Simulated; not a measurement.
# The honeycomb SbBi monolayer between two gates

Aim: charge, voltage and capacitance of the honeycomb SbBi monolayer in a field-effect set-up.

Main program and level: unnamed code; plane-wave DFT, PBEsol-D3(BJ), built-in PAW.

## Step 1: Starting point

The cell holds 2 atoms: 1 Bi and 1 Sb. Cell: a = 4.240 Å, b = 4.240 Å, c = 34.390 Å, α = 90.0°, β = 90.0°, γ = 120.0°. Vacuum lies along c.

## Step 2: Relaxation

The starting cell is a guess, so the in-plane lattice and the atoms are relaxed first, with the slab cut off from its images along the normal.

input.yaml reads:

```yaml
crystal:
  lattice:
    - [4.24, 0.0, 0.0]
    - [-2.12, 3.671947712, 0.0]
    - [0.0, 0.0, 34.3900000011]
  atoms:
    - { symbol: Bi, position: [0.6666666667, 0.3333333333, 0.4754289037] }
    - { symbol: Sb, position: [0.3333333333, 0.6666666667, 0.5245710963] }
  periodic: [true, true, false]
kpoints:
  mp_grid: { grid: [12, 12, 1] }
hamiltonian:
  xc: pbesol
  dispersion: d3bj
scf:
  occupations: { method: fermi_dirac, width: 0.05 }
  convergence: { dr2_threshold: 1.0e-09 }
relax:
  f_tol: 0.004
  max_steps: 90
  cell: {}
output:
  write_potential: true
  write_density: true
  volumetric_format: npy
```

The run is started by

```sh
> dft run input.yaml --threads 4 --pin off --max-ram 6144MiB --backend cpu --events-out ev --progress --plain --runs-dir out
```

Numbers of over 12 decimals in the logs are rounded to 6 here.

Log:

```text
Warning: relax.cell: scf.convergence.dr2_threshold = 1e-9 eV is looser than the 1.46352778893e-10 eV advised for a relaxation that steers and ends on the stress (1e-10 eV for each atom of the cell: 2, times the square of relax.cell.stress_2d_tol = 0.05 N/m over 11.7 Å (the atoms' height at the walk's start and 5 Å past either face), 4.277e-2 GPa, over a crystal's default 0.05). What an SCF threshold leaves in a stress goes as its square root, and in the free energy as the threshold itself, and one threshold admits the most on a small cell: [figures from the program's tests cut] Set scf.convergence.dr2_threshold to 1.46352778893e-10 eV or tighter. [rest of the remark cut]
Engine: dft, aarch64-unknown-linux-gnu
Pseudopotentials: kind: paw
Pseudopotential: Bi, paw, valence charge 15, recommended cutoff 420 eV (normal), Bi.paw
Pseudopotential: Sb, paw, valence charge 15, recommended cutoff 420 eV (normal), Sb.paw
Functional definition: PBEsol
  exchange = pbesol_x
  correlation = pbesol_c
Crystal: 2 atoms, lattice volume = 535.420 Å³
Basis set: ecut = 420 eV, 10453 PW (Γ), exchange–correlation on 60×60×480 points (8 copies of the dense FFT grid, shifted against one another)
Bands: 19, of which v1, the nominal top of the filled ones, is band 15 counted from 1 (14 counted from 0)
Symmetry: 6 space group operations
Space group: P3m1 (ITA 156), of the structure as read, at distance tolerance 8.1e-5 Å
k-points: 19 of 144 (time reversal used)
Non-local potential: Bi, projectors of the file, l = 0: 2, l = 1: 2, l = 2: 2, l = 3: 2
Non-local potential: Sb, projectors of the file, l = 0: 2, l = 1: 2, l = 2: 2, l = 3: 2
PAW form: soft (Blöchl's): semilocal exchange-correlation on the pseudo side does not see the compensation charge
PAW frozen core: Bi, regenerated for the run's functional, and the local potential with it (the file was generated under x = pbe(κ = 0.804, μ = 0.219515), c = pbe(β = 0.066725))
PAW frozen core: Sb, regenerated for the run's functional, and the local potential with it (the file was generated under x = pbe(κ = 0.804, μ = 0.219515), c = pbe(β = 0.066725))
PAW one-centre angular grid: Bi, 590 points (default); XC on 64 Gauss nodes
PAW one-centre angular grid: Sb, 590 points (default); XC on 64 Gauss nodes
Initial density: superposition of atomic densities (neutral atoms: chi_scale 0, normalization atom), corrected by the library's trained network
Initial wavefunctions: pseudopotential atomic-orbital guess
Functional: x = pbesol(κ = 0.804, μ = 0.123457), c = pbesol(β = 0.046)
SCF iter   1: F=—  HF=-18650.038596 eV  |F-HF|=—  |Δ(HF+E_count)|=         —  Δρ=8.23e-4  dr2=1.91e-2  ethr=1.77e-3  ⟨swp⟩=13.0  Hψ=3003  notcnv=0
preconditioner: auto → Resta (q_TF=auto, 1.688 Å⁻¹)  ε∞=1.4  [insulator: Δε(μ)=0.979 eV  Ē_g=7.890 eV  σ=0.050 eV  W_gap=1.00  n_scr=18 (ndim 8)  ℏωp=5.0 eV  f_vac=0.816  D(μ)=0.00/eV (n_scr^D=0)  ε∞_Penn≈1.4  vacuum switching on, ρ_ref=4.5e-3 e/Å³]
SCF iter   2: F=—  HF=-18650.045651 eV  |F-HF|=—  |Δ(HF+E_count)|=   7.05e-3  Δρ=1.20e-3  dr2=8.04e-2  ethr=6.36e-5  ⟨swp⟩=4.9  Hψ=1096  notcnv=0
SCF iter   3: F=—  HF=-18650.038766 eV  |F-HF|=—  |Δ(HF+E_count)|=   6.89e-3  Δρ=4.22e-4  dr2=8.70e-3  ethr=6.36e-5  ⟨swp⟩=4.2  Hψ=736  notcnv=0
SCF iter   4: F=—  HF=-18650.038554 eV  |F-HF|=—  |Δ(HF+E_count)|=   2.11e-4  Δρ=1.13e-4  dr2=2.81e-4  ethr=2.90e-5  ⟨swp⟩=2.5  Hψ=454  notcnv=0
SCF iter   5: F=—  HF=-18650.038616 eV  |F-HF|=—  |Δ(HF+E_count)|=   6.17e-5  Δρ=4.08e-5  dr2=1.18e-5  ethr=9.37e-7  ⟨swp⟩=2.9  Hψ=666  notcnv=0
SCF iter   6: F=—  HF=-18650.038633 eV  |F-HF|=—  |Δ(HF+E_count)|=   1.72e-5  Δρ=1.15e-5  dr2=7.71e-7  ethr=3.94e-8  ⟨swp⟩=2.9  Hψ=705  notcnv=0
SCF iter   7: F=—  HF=-18650.038535 eV  |F-HF|=—  |Δ(HF+E_count)|=   9.86e-5  Δρ=2.53e-6  dr2=4.86e-8  ethr=2.57e-9  ⟨swp⟩=3.0  Hψ=716  notcnv=0
SCF iter   8: F=—  HF=-18650.038535 eV  |F-HF|=—  |Δ(HF+E_count)|=   1.20e-7  Δρ=9.38e-7  dr2=5.73e-9  ethr=1.62e-10  ⟨swp⟩=3.0  Hψ=716  notcnv=0
SCF iter   9: F=-18650.038535 eV  HF=-18650.038535 eV  |F-HF|=2.66e-10  |Δ(HF+E_count)|=   1.39e-8  Δρ=3.34e-7  dr2=8.70e-10  ethr=3.33e-12  ⟨swp⟩=12.9  Hψ=2818  notcnv=0
SCF 1 converged in 9 iterations: F = -18650.038535 eV  dr2 = 8.70e-10
  greatest PAW one-centre occupation: 0.996 electrons in one spin orbital (limit 2), on the Sb atom at site 1 (counted from 0), in its partial waves of l = 2
relax step   1: F+E_penalty+E_count = -18650.03853481 eV  Δ(F+E_penalty+E_count) = +0.000e0 eV  max|allowed force component| = 3.745e-1 eV/Å  Δτ_max = 0.0000 Å  P = -1.409 N/m  Ω = 535.420 Å³  fix = [c, alpha, beta]  reactions: c -0.000 N/m  (9 SCF iters, accepted)
Crystal: 2 atoms, lattice volume = 522.325 Å³
Basis set: ecut = 420 eV, 10069 PW (Γ), exchange–correlation on 60×60×480 points (8 copies of the dense FFT grid, shifted against one another)
Initial density: handed on by an earlier stage of this run
Initial wavefunctions: those handed on with the density
iter 1 solved again at ethr=2.98e-5 eV; its pass at ethr=3.10e-3 eV (dr2=8.95e-3 eV) is discarded
SCF iter   1: F=—  HF=-18650.049439 eV  |F-HF|=—  |Δ(HF+E_count)|=         —  Δρ=9.66e-4  dr2=7.93e-3  ethr=2.98e-5  ⟨swp⟩=3.4  Hψ=3033  notcnv=0
preconditioner: auto → Resta (q_TF=auto, 1.695 Å⁻¹)  ε∞=1.4  [insulator: Δε(μ)=1.039 eV  Ē_g=8.125 eV  σ=0.050 eV  W_gap=1.00  n_scr=18 (ndim 8)  ℏωp=5.1 eV  f_vac=0.819  D(μ)=0.00/eV (n_scr^D=0)  ε∞_Penn≈1.4  vacuum switching on, ρ_ref=4.8e-3 e/Å³]
SCF iter   2: F=—  HF=-18650.047210 eV  |F-HF|=—  |Δ(HF+E_count)|=   2.23e-3  Δρ=5.09e-4  dr2=2.05e-3  ethr=2.64e-5  ⟨swp⟩=3.2  Hψ=771  notcnv=0
SCF iter   3: F=—  HF=-18650.047840 eV  |F-HF|=—  |Δ(HF+E_count)|=   6.30e-4  Δρ=3.96e-4  dr2=8.70e-3  ethr=6.84e-6  ⟨swp⟩=3.4  Hψ=779  notcnv=0  recentre
SCF iter   4: F=—  HF=-18650.046921 eV  |F-HF|=—  |Δ(HF+E_count)|=   9.19e-4  Δρ=1.55e-4  dr2=2.14e-4  ethr=6.84e-6  ⟨swp⟩=3.3  Hψ=628  notcnv=0
SCF iter   5: F=—  HF=-18650.046906 eV  |F-HF|=—  |Δ(HF+E_count)|=   1.51e-5  Δρ=2.56e-5  dr2=2.98e-6  ethr=7.13e-7  ⟨swp⟩=2.3  Hψ=501  notcnv=0
SCF iter   6: F=—  HF=-18650.046813 eV  |F-HF|=—  |Δ(HF+E_count)|=   9.38e-5  Δρ=8.53e-6  dr2=2.92e-7  ethr=9.92e-9  ⟨swp⟩=2.9  Hψ=737  notcnv=0
SCF iter   7: F=—  HF=-18650.046813 eV  |F-HF|=—  |Δ(HF+E_count)|=   2.45e-8  Δρ=1.75e-6  dr2=1.32e-8  ethr=9.73e-10  ⟨swp⟩=2.2  Hψ=663  notcnv=0
SCF iter   8: F=-18650.046813 eV  HF=-18650.046813 eV  |F-HF|=2.58e-10  |Δ(HF+E_count)|=   6.72e-9  Δρ=2.51e-7  dr2=6.47e-10  ethr=3.33e-12  ⟨swp⟩=10.4  Hψ=3130  notcnv=0
SCF 2 converged in 8 iterations: F = -18650.046813 eV  dr2 = 6.47e-10
[...]
preconditioner: auto → Resta (q_TF=auto, 1.699 Å⁻¹)  ε∞=1.4  [insulator: Δε(μ)=1.039 eV  Ē_g=7.936 eV  σ=0.050 eV  W_gap=1.00  n_scr=18 (ndim 8)  ℏωp=5.1 eV  f_vac=0.815  D(μ)=0.00/eV (n_scr^D=0)  ε∞_Penn≈1.4  vacuum switching on, ρ_ref=4.6e-3 e/Å³]
SCF iter   2: F=—  HF=-18650.077783 eV  |F-HF|=—  |Δ(HF+E_count)|=   1.72e-3  Δρ=3.92e-4  dr2=1.13e-3  ethr=1.81e-5  ⟨swp⟩=2.8  Hψ=815  notcnv=0
SCF iter   3: F=—  HF=-18650.078096 eV  |F-HF|=—  |Δ(HF+E_count)|=   3.13e-4  Δρ=3.02e-4  dr2=4.79e-3  ethr=3.78e-6  ⟨swp⟩=3.6  Hψ=728  notcnv=0  recentre
SCF iter   4: F=—  HF=-18650.077624 eV  |F-HF|=—  |Δ(HF+E_count)|=   4.71e-4  Δρ=1.60e-4  dr2=1.77e-4  ethr=3.78e-6  ⟨swp⟩=2.6  Hψ=467  notcnv=0
SCF iter   5: F=—  HF=-18650.077608 eV  |F-HF|=—  |Δ(HF+E_count)|=   1.63e-5  Δρ=1.87e-5  dr2=1.72e-6  ethr=5.92e-7  ⟨swp⟩=2.1  Hψ=448  notcnv=0
SCF iter   6: F=—  HF=-18650.077504 eV  |F-HF|=—  |Δ(HF+E_count)|=   1.04e-4  Δρ=5.03e-6  dr2=2.04e-7  ethr=5.74e-9  ⟨swp⟩=3.4  Hψ=800  notcnv=0
SCF iter   7: F=—  HF=-18650.077504 eV  |F-HF|=—  |Δ(HF+E_count)|=   3.56e-9  Δρ=8.19e-7  dr2=5.04e-9  ethr=6.78e-10  ⟨swp⟩=3.2  Hψ=763  notcnv=0
SCF iter   8: F=-18650.077504 eV  HF=-18650.077504 eV  |F-HF|=6.62e-10  |Δ(HF+E_count)|=   4.72e-9  Δρ=2.53e-7  dr2=3.69e-10  ethr=3.33e-12  ⟨swp⟩=12.8  Hψ=2901  notcnv=0
SCF 3 converged in 8 iterations: F = -18650.077504 eV  dr2 = 3.69e-10
relax step   3: F+E_penalty+E_count = -18650.07750401 eV  Δ(F+E_penalty+E_count) = -3.069e-2 eV  max|allowed force component| = 6.793e-2 eV/Å  Δτ_max = 0.0381 Å  P = -0.409 N/m  Ω = 514.678 Å³  energy of the carried Pulay correction = +4.623e-4 eV  fix = [c, alpha, beta]  reactions: c -0.000 N/m  (8 SCF iters, accepted)
[...]
relax step   4: F+E_penalty+E_count = -18650.08336863 eV  Δ(F+E_penalty+E_count) = -5.865e-3 eV  max|allowed force component| = 3.284e-2 eV/Å  Δτ_max = 0.0141 Å  P = -0.135 N/m  Ω = 504.382 Å³  energy of the carried Pulay correction = +6.986e-4 eV  fix = [c, alpha, beta]  reactions: c -0.000 N/m  (8 SCF iters, accepted)
[...]
relax step   5: F+E_penalty+E_count = -18650.08376429 eV  Δ(F+E_penalty+E_count) = -3.957e-4 eV  max|allowed force component| = 7.281e-3 eV/Å  Δτ_max = 0.0009 Å  P = -0.007 N/m  Ω = 501.571 Å³  energy of the carried Pulay correction = +7.640e-4 eV  fix = [c, alpha, beta]  reactions: c -0.000 N/m  (7 SCF iters, accepted)
[...]
relax step   6: F+E_penalty+E_count = -18650.08376774 eV  Δ(F+E_penalty+E_count) = -3.451e-6 eV  max|allowed force component| = 3.817e-4 eV/Å  Δτ_max = 0.0004 Å  P = -0.000 N/m  Ω = 501.551 Å³  energy of the carried Pulay correction = +7.644e-4 eV  fix = [c, alpha, beta]  reactions: c -0.000 N/m  (5 SCF iters, accepted)
Initial wavefunctions: pseudopotential atomic-orbital guess (no wavefunctions were taken with the density)
iter 1 solved again at ethr=1.19e-6 eV; its pass at ethr=3.10e-3 eV (dr2=3.58e-4 eV) is discarded
SCF iter   1: F=—  HF=-18650.082924 eV  |F-HF|=—  |Δ(HF+E_count)|=         —  Δρ=2.61e-5  dr2=5.90e-7  ethr=1.19e-6  ⟨swp⟩=5.2  Hψ=4423  notcnv=0
eigensolver tolerance schedule: the retry pair's looser diagonalisation over-reported the residual by 605.36 of it (diagonalisation noise at 0.30 of the residual, at the tolerance the schedule requests for it); recorded, not acted on — ethr = c·dr2/N_el stays at c = 1.0e-1
SCF iter   2: F=—  HF=-18650.082948 eV  |F-HF|=—  |Δ(HF+E_count)|=   2.37e-5  Δρ=1.28e-5  dr2=1.29e-7  ethr=1.97e-9  ⟨swp⟩=4.2  Hψ=990  notcnv=0
SCF iter   3: F=—  HF=-18650.082948 eV  |F-HF|=—  |Δ(HF+E_count)|=   1.52e-7  Δρ=2.16e-6  dr2=1.15e-7  ethr=4.32e-10  ⟨swp⟩=2.3  Hψ=653  notcnv=0
SCF iter   4: F=—  HF=-18650.082948 eV  |F-HF|=—  |Δ(HF+E_count)|=   2.18e-9  Δρ=1.55e-6  dr2=9.69e-8  ethr=3.84e-10  ⟨swp⟩=2.8  Hψ=466  notcnv=0
SCF iter   5: F=—  HF=-18650.082948 eV  |F-HF|=—  |Δ(HF+E_count)|=   6.68e-9  Δρ=7.04e-7  dr2=1.48e-8  ethr=3.23e-10  ⟨swp⟩=1.7  Hψ=390  notcnv=0
SCF iter   6: F=-18650.082948 eV  HF=-18650.082948 eV  |F-HF|=4.95e-10  |Δ(HF+E_count)|=   1.26e-9  Δρ=1.85e-7  dr2=8.89e-10  ethr=3.33e-12  ⟨swp⟩=14.8  Hψ=3558  notcnv=0
SCF 7 converged in 6 iterations: F = -18650.082948 eV  dr2 = 8.89e-10
relax step   7: F+E_penalty+E_count = -18650.08294788 eV  Δ(F+E_penalty+E_count) = +8.199e-4 eV  max|allowed force component| = 1.530e-4 eV/Å  Δτ_max = 0.0000 Å  P = +0.001 N/m  Ω = 501.551 Å³  fix = [c, alpha, beta]  reactions: c +0.000 N/m  stress off target by 9.18e-4 N/m on what of the cell is left free  SCF on the basis re-selected at this cell (its energy is not comparable with the rows above)  (6 SCF iters)
basis re-selected at this cell: Δ(F+E_penalty+E_count) = +8.199e-4 eV, ΔP = +0.001 N/m vs the last step (what re-selecting the basis moved, of the pressure what is left beyond the Pulay correction that the steps carried, after the strain that the cell walked since its last selection, with what the two solves' SCF thresholds leave and, on support functions, any second-order correction that the steps lacked; it is no m [...]
WARN: The input density's exchange-correlation potential varies sharply where the density is thin. Do not read a vacuum level from v_tot or v_xc, or from such a field of the output density. On a cell that repeats whose density bears no net charge and no dipole along the vacuum's axis use v_es (v_loc + v_h of the components); under efield.dipole_correction with no amplitude use v_es + v_field, which holds any external [...]
SCF converged after 6 iterations
Free energy (F): -18650.082948 eV
Harris-Foulkes:  -18650.082948 eV  (|F-HF|=4.95e-10)
Internal energy: -18650.082937 eV  (E = F + TS)
E sigma→0 (E₀):  -18650.082943 eV
Entropy (-TS):   -0.000010 eV (-0.005 meV/atom)
Fermi energy:    -3.895837 eV
--- Per-component energies (eV) ---
  E_band       = -691.653668
  E_kinetic    = 510.340427
  E_local      = -44871.758793  (includes V_loc(G=0)·N_el)
  E_nonlocal   = 925.312125
  E_hartree    = 21882.557538
  E_xc         = -286.779574
  E_vxc        = -239.440290  (∫ρ·V_xc dr)
  E_paw        = -15009.222806  (= ΣΔE_a)
  E_vpaw       = -781.221496  (= ΣTr[D̂ρ^β])
  E_aug_tail   = -0.000464  (compensation charges beyond the density's cutoff)
  E_ewald      = 18199.456073
  E_disp       = -0.409073  (pairwise vdW)
  E_core_change = 0.421609  (= ΣΔE_core)
  E_smearing   = -0.000010  (= −TS)
  E_closure    = -0.000000  (closes the sum)
  Σ components = -18650.082948   (vs F -18650.082948, Δ=0.00e0)
--- Forces (eV/Å), atoms counted from 1 ---
  atom   1  Bi     0.00000000     0.00000000     0.00015487
  atom   2  Sb     0.00000000    -0.00000000    -0.00015107
  max |Σ_I F_I| component: 3.80e-6 eV/Å
--- 2D stress c σ (N/m, compression-positive) ---
        0.000918      -0.000000       0.000000
       -0.000000       0.000918       0.000000
        0.000000       0.000000       0.000000
  P = ½ c Tr σ = 0.0009 N/m
--- Band table (eV; the first three rows and the last of 19) ---
  k-point 0: bands = [... 11 lower, -11.8166, -5.4056, -4.2937, -4.2937, -3.2293, -1.5922, -1.5922, -0.5777]
  k-point 1: bands = [... 11 lower, -11.8135, -5.3682, -5.1408, -4.4762, -2.6393, -1.7835, -1.4355, -0.4650]
  k-point 2: bands = [... 11 lower, -11.8301, -6.2703, -5.2893, -4.8797, -2.9060, -1.3805, -1.1473, -0.1875]
  k-point 18: bands = [... 11 lower, -13.0222, -8.0747, -6.6190, -6.4640, -3.2515, -1.1476, -1.1302, 1.8964]
  the weakly bound empty levels are not read free of the cell's end (no_gap_told)
--- Relaxed structure (6 steps of the walk, 6 accepted, 1 SCFs on fresh bases) ---
  F+E_penalty+E_count = -18650.08294788 eV   max|allowed force component| = 1.530e-4 eV/Å   (the final SCF, on the basis selected at the relaxed cell)
  cell:  # Å, volume = 501.5506 Å³
    - [4.103703, 0, 0]
    - [-2.051852, 3.553911, 0]
    - [0, 0, 34.3900000011]
  atoms:
    - { symbol: Bi, position: [0.666667, 0.333333, 0.475322] }
    - { symbol: Sb, position: [0.333333, 0.666667, 0.524678] }
```

The job ended after 37 s (4 threads of Arm Neoverse V1, shared host; peak memory 0.81 GiB; 2.4 min of CPU time).

Relaxation path:

| step | energy less that of the first step (eV) | largest force component (eV/Å) | volume (Å³) |
| --- | --- | --- | --- |
| 1 | 0.0000 | 0.3745 | 535.42 |
| 2 | -0.0083 | 0.6330 | 522.33 |
| 3 | -0.0390 | 0.0679 | 514.68 |
| 4 | -0.0448 | 0.0328 | 504.38 |
| 5 | -0.0452 | 0.0073 | 501.57 |
| 6 | -0.0452 | 0.0004 | 501.55 |
| 7* | -0.0444 | 0.0002 | 501.55 |

Relaxation steps marked * repeat the geometry before them on a plane-wave basis chosen anew for their cell, so energy and pressure can jump there.

Forces are held to the 6 operations that the run works with; a distortion that breaks them can't arise in this run.

| cell as run | before | after | change |
| --- | --- | --- | --- |
| a (Å) | 4.240 | 4.104 | -3.2 % |
| b (Å) | 4.240 | 4.104 | -3.2 % |

Final coordinates:

```xyz
2
Lattice="4.1037 0.0000 0.0000 -2.0519 3.5539 0.0000 0.0000 0.0000 34.3900" Properties=species:S:1:pos:R:3
Bi    2.0519    1.1846   16.3463
Sb    0.0000    2.3693   18.0437
```

The lattice constant a goes from 4.240 to 4.104 Å.

(Continued in part 2 of 4.)

[Logs are printed without paths, hosts, clocks, repeated set-up lines and the standing remarks that a program may print on its own settings, such as how far it seeks lower states.]

[Hosts, paths, dates, database ids (printed as entryN), source tags and the programs' standing remarks are cut or masked in the printed files.]

[Maps of the electrostatic potential energy from the program leave out the sawtooth potential of an applied field or a dipole correction, so their vacuum need not be flat; planar profiles and work functions include it.]
